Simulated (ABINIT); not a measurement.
# InF (Pm-3m): zone-centre phonons, part 2 of 3

Aim: the zone-centre modes of InF (Pm-3m).

ABINIT 10.8.3; DFT PBEsol, scalar-relativistic, plane waves, PseudoDojo norm-conserving pseudopotentials.

So far. Step 4 (Relaxing the cell and atoms): The volume changes by -0.2 % in this run and stands +11.1 % from the first cell. Step 5 (Self-consistent run for the response): The cell stands at -0.71 GPa: the relaxation ran with a smoothed and higher cutoff, and the difference is a stress of the finite basis.

The structure was built from a prototype and need not be the compound's stable phase.

### Step 7. Zone-centre response

At q = 0 one unit cell holds all displacements. The response is solved for single atoms along the cell's directions, and symmetry skips those that follow from others. The crystal is treated as a metal, which screens a static field, so no field response is asked.

dfpt_gamma.abi

```

# common to the responses
getwfk_filepath "gso_WFK"
kptopt 2
nqpt 1
qpt 0.0 0.0 0.0
asr 0
chneut 0

# displacements
rfphon 1
rfatpol 1 2
rfdir 1 1 1
tolvrs 1.0d-10
prtwf 0

# basis, mesh and filling
ecut 36.0
ngkpt 8 8 8
nshiftk 1
shiftk 0.0 0.0 0.0
istwfk *1
occopt 7
tsmear 0.01
nband 17
nstep 100
diemac 1000000.0
prtebands 0
prtgsr 0
useylm 1

# cell and atoms
acell 3*1.0 Angstrom
rprim 
    3.271521113 0.0 0.0
    0.0 3.271521113 0.0
    0.0 0.0 3.271521113
ntypat 2
znucl 49 9
natom 2
typat 1 2
xred 
    0.0 0.0 0.0
    0.5 0.5 0.5
pp_dirpath "./pseudo"
pseudos "In.upf, F.upf"
```

Started as:

```bash
> OMP_NUM_THREADS=1 mpirun -n 4 abinit dfpt_gamma.abi > dfpt_gamma.log
```

Numbers of over 12 decimals in the logs are rounded to 6 here.

dfpt_gamma.abo, the main output file:

```text
[banners, grids, parts of the stress and lines that vanish by symmetry left out]
- input  file    -> dfpt_gamma.abi
- output file    -> dfpt_gamma.abo
- root for input  files -> dfpt_gammai
- root for output files -> dfpt_gammao

 Symmetries : space group Pm -3 m (#221); Bravais cP (primitive cubic)
================================================================================
 Values of the parameters that define the memory need of the present run (RF).
     intxc =       0      iscf =       7    lmnmax =      18     lnmax =       6
     mgfft =      36  mpssoang =       3    mqgrid =    3001     natom =       2
  nloc_mem =       1    nspden =       1   nspinor =       1    nsppol =       1
      nsym =      48    n1xccc =    2501    ntypat =       2    occopt =       7
   xclevel =       2
-    mband =          17        mffmem =           1         mkmem =          65
-   mkqmem =          65        mk1mem =          65           mpw =        2469
      nfft =       46656          nkpt =         260
- my_mband =          17
================================================================================
================================================================================

--------------------------------------------------------------------------------
------------- Echo of variables that govern the present computation ------------
--------------------------------------------------------------------------------
-
- outvars: echo of selected default values
-   iomode0 =  0 , fftalg0 =312 , wfoptalg0 =  0
-
- outvars: echo of global parameters not present in the input file
-  max_nthreads =    1
-
 -outvars: echo values of preprocessed input variables
 [... echo left out ...]
================================================================================

 chkinp: Checking input parameters for consistency.

[...]
== DATASET  1 ==================================================================
-   mpi_nproc: 4, omp_nthreads: 1 (-1 if OMP is not activated)

--- !DatasetInfo
iteration_state: {dtset: 1, }
dimensions: {natom: 2, nkpt: 260, mband: 17, nsppol: 1, nspinor: 1, nspden: 1, mpw: 2469, }
cutoff_energies: {ecut:  36.0, pawecutdg:  -1.0, }
electrons: {nelect:   2.00000000E+01, charge:   0.00000000E+00, occopt:   7.00000000E+00, tsmear:   1.00000000E-02, }
meta: {optdriver: 1, rfphon: 1, }
...

 mkfilename: getwfk from: gso_WFK

 Real(R)+Recip(G) space primitive vectors, cartesian coordinates (Bohr,Bohr^-1):
 R(1)=  6.1822789  0.0000000  0.0000000  G(1)=  0.1617527  0.0000000  0.0000000
 R(2)=  0.0000000  6.1822789  0.0000000  G(2)=  0.0000000  0.1617527  0.0000000
 R(3)=  0.0000000  0.0000000  6.1822789  G(3)=  0.0000000  0.0000000  0.1617527
 Unit cell volume ucvol=  2.3629024E+02 bohr^3
 Angles (23,13,12)=  9.00000000E+01  9.00000000E+01  9.00000000E+01 degrees
 setup1 : take into account q-point for computing boxcut.

 getcut: wavevector=  0.0000  0.0000  0.0000  ngfft=  36  36  36
         ecut(hartree)=     36.000   => boxcut(ratio)=   2.15594

--- Pseudopotential description ------------------------------------------------
- pspini: atom type   1  psp file is ./pseudo/In.upf

- pspini: atom type   2  psp file is ./pseudo/F.upf

   6.01561785E+02                                ecore*ucvol(ha*bohr**3)
--------------------------------------------------------------------------------

 ==>  initialize data related to q vector <==

 The list of irreducible perturbations for this q vector is:
    1)    idir= 1    ipert=   1
    2)    idir= 1    ipert=   2

[...]
The perturbation idir=   2  ipert=   1 is
 symmetric of a previously calculated perturbation.
 So, its SCF calculation is not needed.

 The perturbation idir=   3  ipert=   1 is
 symmetric of a previously calculated perturbation.
 So, its SCF calculation is not needed.

 The perturbation idir=   2  ipert=   2 is
 symmetric of a previously calculated perturbation.
 So, its SCF calculation is not needed.

 The perturbation idir=   3  ipert=   2 is
 symmetric of a previously calculated perturbation.
 So, its SCF calculation is not needed.

--------------------------------------------------------------------------------
 Perturbation wavevector (in red.coord.)   0.000000  0.000000  0.000000
 Perturbation : displacement of atom   1   along direction   1
 Found     8 symmetries that leave the perturbation invariant.

[...]
dfpt_looppert : total number of electrons, from k and k+q
  fully or partially occupied states are    2.000000E+01 and    2.000000E+01.
 Initialisation of the first-order wave-functions :
  ireadwf=   0

--- !BeginCycle
iteration_state: {dtset: 1, }
solver: {iscf: 7, nstep: 100, nline: 4, wfoptalg: 0, }
tolerances: {tolvrs: 1.00E-10, }
...

     iter   2DEtotal(Ha)        deltaE(Ha) residm    vres2
-ETOT  1   2.963329     -9.825E+03 2.078E+01 4.062E+02
 ETOT  2 -0.266995     -3.230E+00 9.209E-01 8.355E+01
 ETOT  3 -0.299667     -3.267E-02 6.724E-03 2.851E+00
 ETOT  4 -0.300501     -8.331E-04 1.384E-02 7.782E-01
 ETOT  5 -0.300666     -1.651E-04 4.012E-04 8.640E-03
[...]
At SCF step   11       vres2   =  1.78E-11 < tolvrs=  1.00E-10 =>converged.
[...]
Mean square residual over all n,k,spin=   26.033E-11; max=  28.955E-08

 Thirteen components of 2nd-order total energy (hartree) are
 1,2,3: 0th-order hamiltonian combined with 1st-order wavefunctions
     kin0=   1.35859492E+04 eigvalue=   6.84217634E+02  local=  -7.65420494E+03
 4,5,6: 1st-order hamiltonian combined with 1st and 0th-order wfs
 loc psp =  -2.96172001E+03  Hartree=   8.38542631E+02     xc=  -1.53609117E+02
 note that "loc psp" includes a xc core correction that could be resolved
 7,8,9: eventually, occupation + non-local contributions
    edocc=   3.25237511E+01     enl0=   2.49531345E+03   enl1=  -1.66957453E+04
 1-9 gives the relaxation energy (to be shifted if some occ is /=2.0)
   erelax=  -9.82873265E+03
 10,11,12 Non-relaxation  contributions : frozen-wavefunctions and Ewald
 fr.local=   1.33806101E+03 fr.nonlo=   8.34199018E+03  Ewald=   6.16568605E+01
 13,14 Frozen wf xc core corrections (1) and (2)
 frxc 1  =  -2.95178094E+02  frxc 2 =   3.81902025E+02
 Resulting in :
 2DEtotal=   -0.3006673654E+00 Ha. Also 2DEtotal=   -0.818157581217E+01 eV
    (2DErelax=   -9.8287326504E+03 Ha. 2DEnonrelax=    9.8284319830E+03 Ha)
    (  non-var. 2DEtotal :   -3.0066761397E-01 Ha)

[...]
Perturbation wavevector (in red.coord.)   0.000000  0.000000  0.000000
 Perturbation : displacement of atom   2   along direction   1
 Found     8 symmetries that leave the perturbation invariant.

--------------------------------------------------------------------------------

--------------------------------------------------------------------------------

 dfpt_looppert : total number of electrons, from k and k+q
  fully or partially occupied states are    2.000000E+01 and    2.000000E+01.
 Initialisation of the first-order wave-functions :
  ireadwf=   0

--- !BeginCycle
iteration_state: {dtset: 1, }
solver: {iscf: 7, nstep: 100, nline: 4, wfoptalg: 0, }
tolerances: {tolvrs: 1.00E-10, }
...

     iter   2DEtotal(Ha)        deltaE(Ha) residm    vres2
-ETOT  1  0.430426     -3.636E+03 2.149E+01 5.652E+02
[...]
ETOT 10 -0.306610      7.731E-12 2.127E-06 5.031E-10
 ETOT 11 -0.306610     -1.137E-11 3.328E-06 3.439E-12

 At SCF step   11       vres2   =  3.44E-12 < tolvrs=  1.00E-10 =>converged.
[...]
Mean square residual over all n,k,spin=   29.607E-10; max=  33.276E-07

 Thirteen components of 2nd-order total energy (hartree) are
 1,2,3: 0th-order hamiltonian combined with 1st-order wavefunctions
     kin0=   4.07724215E+03 eigvalue=  -1.43949048E+01  local=  -1.64193766E+03
 4,5,6: 1st-order hamiltonian combined with 1st and 0th-order wfs
 loc psp =  -2.60656012E+03  Hartree=   6.75722179E+02     xc=  -1.56414836E+02
 note that "loc psp" includes a xc core correction that could be resolved
 7,8,9: eventually, occupation + non-local contributions
    edocc=   3.10699476E+01     enl0=   6.65533708E+02   enl1=  -4.66708104E+03
 1-9 gives the relaxation energy (to be shifted if some occ is /=2.0)
   erelax=  -3.63682058E+03
 10,11,12 Non-relaxation  contributions : frozen-wavefunctions and Ewald
 fr.local=   1.25398705E+03 fr.nonlo=   2.32743036E+03  Ewald=   6.16568605E+01
 13,14 Frozen wf xc core corrections (1) and (2)
 frxc 1  =  -5.65827996E+01  frxc 2 =   5.00225033E+01
 Resulting in :
 2DEtotal=   -0.3066099779E+00 Ha. Also 2DEtotal=   -0.834328253487E+01 eV
    (2DErelax=   -3.6368205822E+03 Ha. 2DEnonrelax=    3.6365139723E+03 Ha)
    (  non-var. 2DEtotal :   -3.0661046693E-01 Ha)

[...]
---- first-order wavefunction calculations are completed ----

 ==> Compute Derivative Database <==

 [... matrices left out ...]
  Phonon wavevector (reduced coordinates) :  0.00000  0.00000  0.00000
 Phonon energies in Hartree :
  -5.186089E-04 -5.186089E-04 -5.186089E-04 -1.640400E-05 -1.640400E-05
  -1.640400E-05
 Phonon frequencies in cm-1    :
- -1.138215E+02 -1.138215E+02 -1.138215E+02 -3.600263E+00 -3.600263E+00
- -3.600263E+00

== END DATASET(S) ==============================================================
================================================================================

 -outvars: echo values of variables after computation
            acell      1.8897261259E+00  1.8897261259E+00  1.8897261259E+00 Bohr
           etotal     -3.0660997788E-01
            fcart      0.0000000000E+00  0.0000000000E+00  0.0000000000E+00
           strten      0.0000000000E+00  0.0000000000E+00  0.0000000000E+00
================================================================================
```

Run time: 53 s. Hardware: 4 MPI ranks of Arm Neoverse V1, shared host.

Numbers from this step:

```
largest acoustic frequency at the zone centre before the sum rule : -3.6 cm⁻¹
highest optical zone-centre mode (no LO-TO term)                  : -113.8 cm⁻¹
lowest optical zone-centre mode                                   : -113.8 cm⁻¹
```

The acoustic modes at Γ come out as far as 3.6 cm⁻¹ from zero, where they should vanish, a small numerical error. The lowest optical mode is imaginary, 114i cm⁻¹, an instability at this level and on this k mesh.

### Step 8. Self-consistent run for the response

Scaled from the time of the run at Γ, the full q mesh would overrun the time at hand on this k mesh, so the ground state is made again on a coarser one.

gs.abi

```
# ground state
tolvrs 1.0d-16
prtden 1
prtwf 1

# basis, mesh and filling
ecut 36.0
ngkpt 4 4 4
nshiftk 1
shiftk 0.0 0.0 0.0
istwfk *1
occopt 7
tsmear 0.01
nband 17
nstep 100
diemac 1000000.0
prtebands 0
prtgsr 0
useylm 1

# cell and atoms
acell 3*1.0 Angstrom
rprim 
    3.271521113 0.0 0.0
    0.0 3.271521113 0.0
    0.0 0.0 3.271521113
ntypat 2
znucl 49 9
natom 2
typat 1 2
xred 
    0.0 0.0 0.0
    0.5 0.5 0.5
pp_dirpath "./pseudo"
pseudos "In.upf, F.upf"
```

Started as:

```bash
> OMP_NUM_THREADS=1 mpirun -n 4 abinit gs.abi > gs.log
```

gs.abo, the main output file:

```text
[banners, grids, parts of the stress and lines that vanish by symmetry left out]
- input  file    -> gs.abi
- output file    -> gs.abo
- root for input  files -> gsi
[...]
Symmetries : space group Pm -3 m (#221); Bravais cP (primitive cubic)
[...]
mpw =        2469          nfft =       46656          nkpt =          10
[...]
== DATASET  1 ==================================================================
[...]
cutoff_energies: {ecut:  36.0, pawecutdg:  -1.0, }
[...]
ETOT  1  -90.650626750811    -9.065E+01 4.992E-01 3.354E+02
 ETOT  2  -90.669936021823    -1.931E-02 8.445E-03 5.752E+02
 ETOT  3  -90.867259614415    -1.973E-01 5.079E-03 3.147E+01
 ETOT  4  -90.874038513315    -6.779E-03 2.975E-03 8.400E-01
 ETOT  5  -90.874223616106    -1.851E-04 4.402E-03 4.575E-02
[...]
ETOT 13  -90.874235061984    -1.023E-12 3.717E-04 3.331E-16
 ETOT 14  -90.874235061987    -2.601E-12 1.368E-04 2.689E-17
 At SCF step   14       vres2   =  2.69E-17 < tolvrs=  1.00E-16 =>converged.
[...]
sigma(1 1)=  1.37308551E-05  sigma(3 2)=  0.00000000E+00
  sigma(2 2)=  1.37308551E-05  sigma(3 1)=  0.00000000E+00
  sigma(3 3)=  1.37308551E-05  sigma(2 1)=  0.00000000E+00
[...]
convergence: {deltae: -2.601E-12, res2:  2.689E-17, residm:  1.368E-04, diffor: null, }
etotal    :  -9.08742351E+01
[...]
sigma(1 1)=  1.37308551E-05  sigma(3 2)=  0.00000000E+00
  sigma(2 2)=  1.37308551E-05  sigma(3 1)=  0.00000000E+00
  sigma(3 3)=  1.37308551E-05  sigma(2 1)=  0.00000000E+00
[...]
- sigma(1 1)=  4.03975703E-01  sigma(3 2)=  0.00000000E+00
- sigma(2 2)=  4.03975703E-01  sigma(3 1)=  0.00000000E+00
- sigma(3 3)=  4.03975703E-01  sigma(2 1)=  0.00000000E+00
[...]
fcart     -0.0000000000E+00 -0.0000000000E+00 -0.0000000000E+00
           strten      1.3730855072E-05  1.3730855072E-05  1.3730855072E-05
================================================================================

[key lines of the parts left out:]
pressure_GPa:  -4.0398E-01
```

It took 7.3 s on 4 MPI ranks; 29 s of CPU time.

Numbers from this step:

* pressure: -0.4040 GPa

(Continued in part 3 of 3.)

[Host names and launcher messages were left out of these logs when they were recorded.]

[Logs are printed without paths, hosts, clocks, repeated set-up lines and the standing remarks that a program may print on its own settings, such as how far it seeks lower states.]

[Hosts, paths, dates, database ids (printed as entryN), source tags and the programs' standing remarks are cut or masked in the printed files.]
